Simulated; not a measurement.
# I(V) of Ag(111) + 1 ML C (hollow) / vacuum / Ag(111), part 2 of 2

Aim: the current through Ag(111) + 1 ML C (hollow) / vacuum / Ag(111) against voltage, with the density solved under bias.

unnamed code; plane-wave DFT, PBE, PAW files; relaxation of a short slab with its outermost layers held (the session's first sound run).

So far. Step 2 (Relaxation of a short slab): The largest force component on a free atom ends at 0.012 eV/Å, under the tolerance of 0.03, after 4 steps.

## (3) Current against voltage

Bulk layers are now laid under and over the relaxed middle, so that the leads repeat exactly. The density is solved on a 8×8 mesh with one point along the slab's normal, since vacuum closes the cell; the transmission takes a finer 16×16 mesh, because tunnelling weighs small parts of the zone. The current is taken at 300 K, and the energy step of 0.036 eV resolves that Fermi function; the density is filled with the wider smearing of 0.1 eV, which the coarser mesh needs. The outer part of each lead acts as a reservoir. Both signs of the bias are run because the two electrodes differ.

This step: plane-wave DFT, PBE, PAW files; density and current solved under bias between two reservoirs (Landauer), middle relaxed in a short slab, bulk layers laid on.

System of this step: Ag(111) + 1 ML C (hollow) / vacuum / Ag(111). The cell holds 28 atoms: 27 Ag and 1 C. Cell: a = 2.889 Å, b = 2.889 Å, c = 79.398 Å, α = 90.0°, β = 90.0°, γ = 120.0°. It derives from Ag. Regions: left lead, 15 atoms (14 Ag and 1 C); right lead, 13 atoms (13 Ag). Vacuum lies along c.

input.yaml reads:

```yaml
crystal:
  lattice:
    - [2.8893797293, 0.0, 0.0]
    - [-1.4446898646, 2.5022762467, 0.0]
    - [0.0, 0.0, 79.3982940304]
  atoms:
    - { symbol: Ag, position: [0.6666666667, 0.3333333333, 0.0881631033] }
    - { symbol: Ag, position: [0.0, 0.0, 0.1178761935] }
    - { symbol: Ag, position: [0.3333333333, 0.6666666667, 0.1475892837] }
    - { symbol: Ag, position: [0.6666666667, 0.3333333333, 0.1773023738] }
    - { symbol: Ag, position: [0.0, 0.0, 0.207015464] }
    - { symbol: Ag, position: [0.3333333333, 0.6666666667, 0.2367285542] }
    - { symbol: Ag, position: [0.6666666667, 0.3333333333, 0.2664416443] }
    - { symbol: Ag, position: [0.0, 0.0, 0.2961547345] }
    - { symbol: Ag, position: [0.3333333333, 0.6666666667, 0.3258678247] }
    - { symbol: Ag, position: [0.6666666667, 0.3333333333, 0.3555809149] }
    - { symbol: Ag, position: [0.0, 0.0, 0.385294005] }
    - { symbol: Ag, position: [0.3333333333, 0.6666666667, 0.4150070952] }
    - { symbol: Ag, position: [0.6666666667, 0.3333333333, 0.4456831149] }
    - { symbol: Ag, position: [0.0, 0.0, 0.4769551974] }
    - { symbol: C, position: [0.6666666667, 0.3333333333, 0.4950859922] }
    - { symbol: Ag, position: [0.0, 0.0, 0.5544827586] }
    - { symbol: Ag, position: [0.3333333333, 0.6666666667, 0.5849929048] }
    - { symbol: Ag, position: [0.6666666667, 0.3333333333, 0.614705995] }
    - { symbol: Ag, position: [0.0, 0.0, 0.6444190851] }
    - { symbol: Ag, position: [0.3333333333, 0.6666666667, 0.6741321753] }
    - { symbol: Ag, position: [0.6666666667, 0.3333333333, 0.7038452655] }
    - { symbol: Ag, position: [0.0, 0.0, 0.7335583557] }
    - { symbol: Ag, position: [0.3333333333, 0.6666666667, 0.7632714458] }
    - { symbol: Ag, position: [0.6666666667, 0.3333333333, 0.792984536] }
    - { symbol: Ag, position: [0.0, 0.0, 0.8226976262] }
    - { symbol: Ag, position: [0.3333333333, 0.6666666667, 0.8524107163] }
    - { symbol: Ag, position: [0.6666666667, 0.3333333333, 0.8821238065] }
    - { symbol: Ag, position: [0.0, 0.0, 0.9118368967] }
kpoints:
  mp_grid: { grid: [8, 8, 1] }
hamiltonian:
  xc: pbe
scf:
  occupations: { method: fermi_dirac, width: 0.1 }
  max_iter: 80
output:
  current_voltage:
    leads: [[4, 5], [22, 23]]
    bias: [0.5, -0.5, 1.0, -1.0]
    kmesh: [16, 16]
    de: 0.036
    electrode_ends: [14, 15]
  write_potential: true
  write_density: true
  volumetric_format: npy
  elf: true
```

The run is started by

```console
$ dft run input.yaml --threads 4 --pin off --max-ram 15360MiB --backend cpu --events-out ev --progress --plain --runs-dir out
```

Numbers of over 12 decimals in the logs are rounded to 6 here.

The program printed:

```text
[...]
Crystal: 28 atoms, lattice volume = 574.052 Å³
Basis set: ecut = 420 eV, 11197 PW (Γ)
Bands: 311, of which v1, the nominal top of the filled ones, is band 259 counted from 1 (258 counted from 0)
Symmetry: 6 space group operations
[...]
k-points: 10 of 64 (time reversal used)
[...]
SCF iter   1: F=—  HF=-205190.947790 eV  |F-HF|=—  |Δ(HF+E_count)|=         —  Δρ=1.81e-2  dr2=6.74e2  ethr=1.77e-3  ⟨swp⟩=5.2  Hψ=9907  notcnv=0  defer=275
[...]
SCF iter  10: F=-205189.040520 eV  HF=-205189.040520 eV  |F-HF|=4.49e-8  |Δ(HF+E_count)|=   2.77e-8  Δρ=1.87e-6  dr2=5.76e-8  ethr=1.93e-11  ⟨swp⟩=12.7  Hψ=17424  notcnv=0
SCF 1 converged in 10 iterations: F = -205189.040520 eV  dr2 = 5.76e-8
[...]
bias +0 V, iteration  1: dr2 7.93e-2 eV, mean Fermi level 13.1863 eV
bias +0 V, iteration  2: dr2 3.97e-3 eV, mean Fermi level 13.1836 eV
bias +0 V, iteration  3: dr2 2.78e-4 eV, mean Fermi level 13.1859 eV
bias +0 V, iteration  4: dr2 1.85e-5 eV, mean Fermi level 13.1863 eV
bias +0 V, iteration  5: dr2 1.85e-6 eV, mean Fermi level 13.1867 eV
bias +0 V, iteration  6: dr2 2.98e-7 eV, mean Fermi level 13.1870 eV
bias +0 V, iteration  7: dr2 2.28e-8 eV, mean Fermi level 13.1871 eV
bias +0.5 V, iteration  1: dr2 1.49e2 eV, mean Fermi level 13.1942 eV
bias +0.5 V, iteration  2: dr2 1.61e1 eV, mean Fermi level 13.1724 eV
bias +0.5 V, iteration  3: dr2 4.94e-1 eV, mean Fermi level 13.1759 eV
bias +0.5 V, iteration  4: dr2 5.89e-3 eV, mean Fermi level 13.1749 eV
bias +0.5 V, iteration  5: dr2 4.76e-4 eV, mean Fermi level 13.1746 eV
bias +0.5 V, iteration  6: dr2 5.33e-5 eV, mean Fermi level 13.1745 eV
bias +0.5 V, iteration  7: dr2 9.00e-6 eV, mean Fermi level 13.1745 eV
bias +0.5 V, iteration  8: dr2 2.03e-7 eV, mean Fermi level 13.1745 eV
bias +0.5 V, iteration  9: dr2 2.70e-8 eV, mean Fermi level 13.1745 eV
bias -0.5 V, iteration  1: dr2 1.85e-2 eV, mean Fermi level 13.1982 eV
bias -0.5 V, iteration  2: dr2 1.34e-3 eV, mean Fermi level 13.1976 eV
bias -0.5 V, iteration  3: dr2 4.97e-5 eV, mean Fermi level 13.1975 eV
bias -0.5 V, iteration  4: dr2 3.79e-5 eV, mean Fermi level 13.1976 eV
bias -0.5 V, iteration  5: dr2 9.87e-7 eV, mean Fermi level 13.1975 eV
bias -0.5 V, iteration  6: dr2 1.73e-7 eV, mean Fermi level 13.1975 eV
bias -0.5 V, iteration  7: dr2 2.21e-8 eV, mean Fermi level 13.1975 eV
bias +1 V, iteration  1: dr2 4.12e-1 eV, mean Fermi level 13.1568 eV
bias +1 V, iteration  2: dr2 1.77e-2 eV, mean Fermi level 13.1574 eV
bias +1 V, iteration  3: dr2 6.55e-3 eV, mean Fermi level 13.1559 eV
bias +1 V, iteration  4: dr2 2.25e-4 eV, mean Fermi level 13.1562 eV
bias +1 V, iteration  5: dr2 1.95e-5 eV, mean Fermi level 13.1559 eV
bias +1 V, iteration  6: dr2 7.80e-6 eV, mean Fermi level 13.1558 eV
bias +1 V, iteration  7: dr2 2.91e-6 eV, mean Fermi level 13.1558 eV
bias +1 V, iteration  8: dr2 6.22e-7 eV, mean Fermi level 13.1558 eV
bias +1 V, iteration  9: dr2 5.33e-8 eV, mean Fermi level 13.1558 eV
bias -1 V, iteration  1: dr2 4.14e-1 eV, mean Fermi level 13.2122 eV
bias -1 V, iteration  2: dr2 6.05e-3 eV, mean Fermi level 13.2082 eV
bias -1 V, iteration  3: dr2 3.14e-3 eV, mean Fermi level 13.2078 eV
bias -1 V, iteration  4: dr2 1.99e-4 eV, mean Fermi level 13.2081 eV
bias -1 V, iteration  5: dr2 3.31e-5 eV, mean Fermi level 13.2078 eV
bias -1 V, iteration  6: dr2 1.84e-6 eV, mean Fermi level 13.2078 eV
bias -1 V, iteration  7: dr2 9.33e-8 eV, mean Fermi level 13.2078 eV
transmission: 126 of 1260 steps passed
transmission: 252 of 1260 steps passed
[...]
transmission: 1260 of 1260 steps passed
[...]
SCF converged after 10 iterations
Free energy (F): -205189.040520 eV
[...]
Internal energy: -205188.699070 eV  (E = F + TS)
E sigma→0 (E₀):  -205188.869795 eV
Entropy (-TS):   -0.341450 eV (-12.195 meV/atom)
Fermi energy:    13.180026 eV
[...]
--- Band table (eV; the first three rows and the last of 10) ---
  k-point 0: bands = [... 255 lower, 10.1979, 10.1979, 10.1980, 10.1980, 10.2508, 10.2508, 10.2545, 10.2545, ... 48 higher]
  k-point 1: bands = [... 255 lower, 10.2165, 10.2706, 10.2744, 10.3082, 10.4823, 10.7196, 10.9831, 11.2209, ... 48 higher]
  k-point 2: bands = [... 255 lower, 10.3773, 10.7112, 10.9120, 11.2383, 11.5262, 11.7977, 12.2101, 12.3718, ... 48 higher]
  k-point 9: bands = [... 255 lower, 15.5243, 15.5454, 15.6189, 15.6626, 15.7680, 15.8291, 15.9630, 16.0332, ... 48 higher]
--- Current–voltage curve ---
  leads      : [4, 5] from 7.00 to 32.95 and [22, 23] from 46.45 to 72.40 Å, reservoirs outside 23.51 and 55.88
  electrodes : end at 39.31 and 44.02 Å
  density    : 332 bands, filled at a thermal energy of 1.000e-1 eV; current at 300 K
  bias (V)   current (A)   every other point   every other energy   edges, levels   drop (V)   electrons moved   misfit (meV)   iterations
        +0      0.0000e0            0.0000e0             0.0000e0        0.0000e0     +0.000            0.00e0           68.4   7
      +0.5     1.4160e-6           1.6325e-6            1.4160e-6      7.1466e-14     +0.482           6.69e-3           69.5   9
      -0.5    -1.0012e-6          -1.1266e-6           -1.0012e-6      2.4283e-14     -0.487          -7.61e-3           69.0   7
        +1     2.4040e-6           2.5804e-6            2.4063e-6      1.0847e-15     +0.964           1.13e-2           71.5   9
        -1    -1.6936e-6          -1.7225e-6           -1.6981e-6      4.0999e-15     -0.983          -1.55e-2           69.6   7
  At 0 V the conductance is 2.4735e-6 S, 3.4212e13 S/m².
```

Elapsed: 13 min, on 4 threads of Arm Neoverse V2, shared host; peak memory 4.7 GiB.

The column dr2 measures how far the density is from self-consistency, as an energy; F and HF (Harris–Foulkes) agree once it is small.

This step gave:

```
free energy                               : -205189.0405 eV
energy at zero smearing                   : -205188.8698 eV
Fermi energy                              : 13.18 eV
conductance at 0 V                        : 3.42e13 S/m²
conductance at 0 V per cell               : 0.03192 G₀
current at 0.5 V                          : 1.42e-6 A
voltage drop at 0.5 V                     : 0.4821 V
current at -0.5 V                         : -1.00e-6 A
voltage drop at -0.5 V                    : -0.4873 V
current at 1 V                            : 2.40e-6 A
voltage drop at 1 V                       : 0.9637 V
current at -1 V                           : -1.69e-6 A
voltage drop at -1 V                      : -0.9832 V
cell area                                 : 7.230 Å²
I/V at the lowest positive bias, per cell : 0.03655 G₀
```

Cell area 7.230 Å². Current through one cell, I against bias:

```csv
bias (V),"current through one cell, I (μA)"
-1.000,-1.69
-0.500,-1.00
0.000,0
0.500,1.42
1.000,2.40
```

Curves for up to five of the biases; the window between the two Fermi levels is ±V/2. The transmission per spin, zone mean by energy, zero at the mean Fermi level; read off at these points:

```csv
energy (eV),0 V,0.5 V,-0.5 V,1 V,-1 V
-0.792,-,-,-,0.0202,0.0290
-0.720,-,-,-,0.0218,0.0295
-0.648,-,-,-,0.0235,0.0289
-0.612,-,-,-,0.0243,0.0281
-0.540,-,0.0323,0.0337,0.0255,0.0248
-0.468,-,0.0343,0.0336,0.0256,0.0229
-0.396,-,0.0360,0.0325,0.0274,0.0229
-0.360,-,0.0364,0.0315,0.0283,0.0228
-0.288,0.0398,0.0351,0.0280,0.0300,0.0225
-0.216,0.0384,0.0342,0.0266,0.0314,0.0222
-0.144,0.0362,0.0370,0.0266,0.0326,0.0217
-0.108,0.0348,0.0383,0.0266,0.0330,0.0214
-0.036,0.0317,0.0385,0.0264,0.0333,0.0207
0.000,0.0317,0.0377,0.0262,0.0364,0.0202
0.036,0.0316,0.0372,0.0260,0.0348,0.0193
0.108,0.0314,0.0366,0.0254,0.0353,0.0196
0.144,0.0312,0.0363,0.0251,0.0374,0.0199
0.216,0.0308,0.0352,0.0243,0.0349,0.0214
0.288,0.0301,0.0316,0.0227,0.0301,0.0211
0.360,-,0.0301,0.0230,0.0273,0.0220
0.396,-,0.0300,0.0233,0.0272,0.0229
0.468,-,0.0294,0.0366,0.0272,0.0238
0.540,-,0.0257,0.0246,0.0275,0.0228
0.612,-,-,-,0.0278,0.0243
0.648,-,-,-,0.0280,0.0239
0.720,-,-,-,0.0284,0.0244
0.792,-,-,-,0.0287,0.0265
```

Table of open channels of the leads at 0 V, zone mean by energy, zero at the Fermi level:

```csv
energy (eV),channels left,channels right
-0.288,0.832,0.832
-0.252,0.832,0.832
-0.216,0.832,0.832
-0.180,0.832,0.832
-0.144,0.832,0.832
-0.108,0.832,0.832
-0.072,0.832,0.832
-0.036,0.809,0.832
0.000,0.809,0.809
0.036,0.809,0.809
0.072,0.809,0.809
0.108,0.809,0.809
0.144,0.809,0.809
0.180,0.809,0.809
0.216,0.809,0.809
0.252,0.809,0.809
0.288,0.809,0.809
```

Table of Hartree potential energy less that at 0 V, planar mean by z:

```csv
z (Å),0.5 V (eV),-0.5 V (eV),1 V (eV),-1 V (eV)
0.0,-0.0124,0.0114,-0.0333,0.0273
2.5,0.104,-0.106,0.200,-0.205
5.0,0.213,-0.216,0.420,-0.428
7.5,0.237,-0.240,0.467,-0.480
10.0,0.237,-0.238,0.468,-0.478
12.5,0.235,-0.237,0.464,-0.475
15.0,0.234,-0.238,0.462,-0.478
17.5,0.232,-0.235,0.458,-0.474
20.0,0.229,-0.231,0.451,-0.468
22.5,0.228,-0.231,0.450,-0.467
25.0,0.228,-0.231,0.451,-0.468
27.5,0.228,-0.231,0.453,-0.468
30.0,0.231,-0.234,0.459,-0.473
32.5,0.230,-0.233,0.458,-0.471
35.0,0.226,-0.230,0.450,-0.465
37.5,0.232,-0.237,0.460,-0.476
40.0,0.207,-0.212,0.421,-0.426
42.5,-0.148,0.185,-0.189,0.380
45.0,-0.237,0.251,-0.432,0.506
47.5,-0.250,0.257,-0.487,0.514
50.0,-0.247,0.255,-0.478,0.511
52.5,-0.250,0.256,-0.496,0.514
55.0,-0.252,0.255,-0.506,0.514
57.5,-0.251,0.254,-0.506,0.511
60.0,-0.255,0.256,-0.518,0.516
62.5,-0.259,0.258,-0.527,0.517
65.0,-0.261,0.259,-0.528,0.519
67.5,-0.261,0.259,-0.528,0.519
70.0,-0.263,0.260,-0.531,0.521
72.5,-0.264,0.261,-0.535,0.522
75.0,-0.214,0.215,-0.439,0.431
77.5,-0.100,0.100,-0.210,0.204
```

ELF in the ca plane at fractional y = 0.333, with atoms of Ag and C within 0.2 Å of it. It is the smooth field of the valence electrons, not physical close to the nuclei.

Values, 5 rows by 16 columns, each cell a mean:
```
0.18 0.17 0.18 0.17 0.38 0.45 0.18 0.19 0.59 0.83 0.41 0.02 0.13 0.19 0.16 0.16
0.17 0.16 0.18 0.18 0.54 0.64 0.19 0.23 0.51 0.75 0.58 0.02 0.13 0.19 0.16 0.15
0.18 0.17 0.18 0.17 0.38 0.45 0.18 0.19 0.59 0.83 0.41 0.02 0.13 0.19 0.16 0.16
0.30 0.17 0.30 0.19 0.18 0.19 0.17 0.30 0.27 0.31 0.06 0.02 0.14 0.30 0.20 0.22
0.30 0.17 0.30 0.19 0.18 0.19 0.17 0.30 0.27 0.31 0.06 0.02 0.14 0.30 0.20 0.22
```
Columns run along c (16.0 Å, from fractional 0.39 to 0.59 of the cell), rows up along a (2.9 Å). Atoms in or near the plane, at fractional coordinates: Ag at (0.45, 0.67), C at (0.50, 0.67).

Valence density in the ca plane at fractional y = 0.333, with atoms of Ag and C within 0.2 Å of it. It is the smooth field of the valence electrons, not physical close to the nuclei.

Ten steps, logarithmic in the rise over the least value, from '0' (0 e/Å³) to '9' (17 e/Å³), each cell a mean:
```
22111122211256642112222333210000000122211112
11111111111479973111123444310000000011110011
11100111111489984111123445420000000011110011
11111111111378873111123444310000000011111111
22111122211246642112222333210000000122211112
43211234321122221113442211100000000134321123
44311244321111111123443211000000000234421124
43211233321122221113332221100000000133321123
```
Columns run along c (16.0 Å, from fractional 0.39 to 0.59 of the cell), rows up along a (2.9 Å). Atoms in or near the plane, at fractional coordinates: Ag at (0.45, 0.67), C at (0.50, 0.67).

Electrostatic potential energy in the ca plane at fractional y = 0.333, with atoms of Ag and C within 0.2 Å of it. With pseudopotentials it is smooth inside the atoms' cores, unlike the true potential.

Ten even steps from '0' (-26 eV) to '9' (19 eV), each cell a mean:
```
78899887888742247888778756899999999887889988
88999988898510016898887200699999999998899998
99999999998510015899887000499999999999999999
88999988898620026898887301699999999988899998
77899877888853358888778767899999999887789987
55788755688887788886557889999999999865578876
44788754588988889986447899999999999864578875
56788765688887788886557889999999999875678886
```
Columns run along c (16.0 Å, from fractional 0.39 to 0.59 of the cell; values clipped at the 3rd and 97th percentile), rows up along a (2.9 Å). Atoms in or near the plane, at fractional coordinates: Ag at (0.45, 0.67), C at (0.50, 0.67).

The biased cycles converged, and the potential of a lead differs from one period to the next by at most 71 meV, more than the few hundredths of an eV wanted.

By hand: at 1 V the transmission averages 0.0312 per spin between −V/2 and V/2, so I ≈ G0 T V = 7.748×10⁻⁵ S × 0.0312 × 1 V = 2.4e-6 A, against 2.4e-6 A from the program's sum.

## (4) Slope of the curve

This step: plane-wave DFT, PBE, PAW files; density and current solved under bias between two reservoirs (Landauer), differences of the sweep.

The dI/dV by differences by bias:

```csv
bias (V),dI/dV by differences (G0 a cell)
-0.750,0.0179
-0.250,0.0258
0.250,0.0365
0.750,0.0255
```

Rectification, by row:

```csv
|V| (V),I(+V) / |I(-V)|
0.5,1.414
1,1.419
```

## (5) Summary of results

* conductance at 0 V: 3.4e13 S/m²
* current density at -1 V: -2.34e13 A/m²
* current density at -0.5 V: -1.38e13 A/m²
* current density at 0.5 V: 1.96e13 A/m²
* current density at 1 V: 3.33e13 A/m²
* voltage drop at 1 V: 0.964 V

In words: The junction passes 3.3e13 A/m² at 1 V and has a conductance of 3.4e13 S/m² at 0 V. With 0.032 G0 per surface cell the junction is in the tunnelling regime. 96.4 % of the bias falls between the cuts in the two leads at 1 V, the rest at the reservoirs. From 0.5 to 1 V in size, I/V changes by a factor of 0.85 on the positive branch (sublinear) and 0.85 on the negative one (sublinear). At ±1 V the current is 1.4 times larger when the lower lead has the higher Fermi level, and the half mesh gives the same sense (1.5). The leads' potential fails to repeat by up to 71 meV, more than the few hundredths of an eV wanted. On every other k-point the current differs by up to 15 % (at 0.5 V), so the mesh isn't converged. After relaxation the C layer stands 1.4 Å over the lower face and 4.7 Å under the upper one. A full monolayer in a 1×1 cell is an idealisation; many of these adsorbates order at lower coverage.

[Logs are printed without paths, hosts, clocks, repeated set-up lines and the standing remarks that a program may print on its own settings, such as how far it seeks lower states.]

[Hosts, paths, dates, database ids (printed as entryN), source tags and the programs' standing remarks are cut or masked in the printed files.]
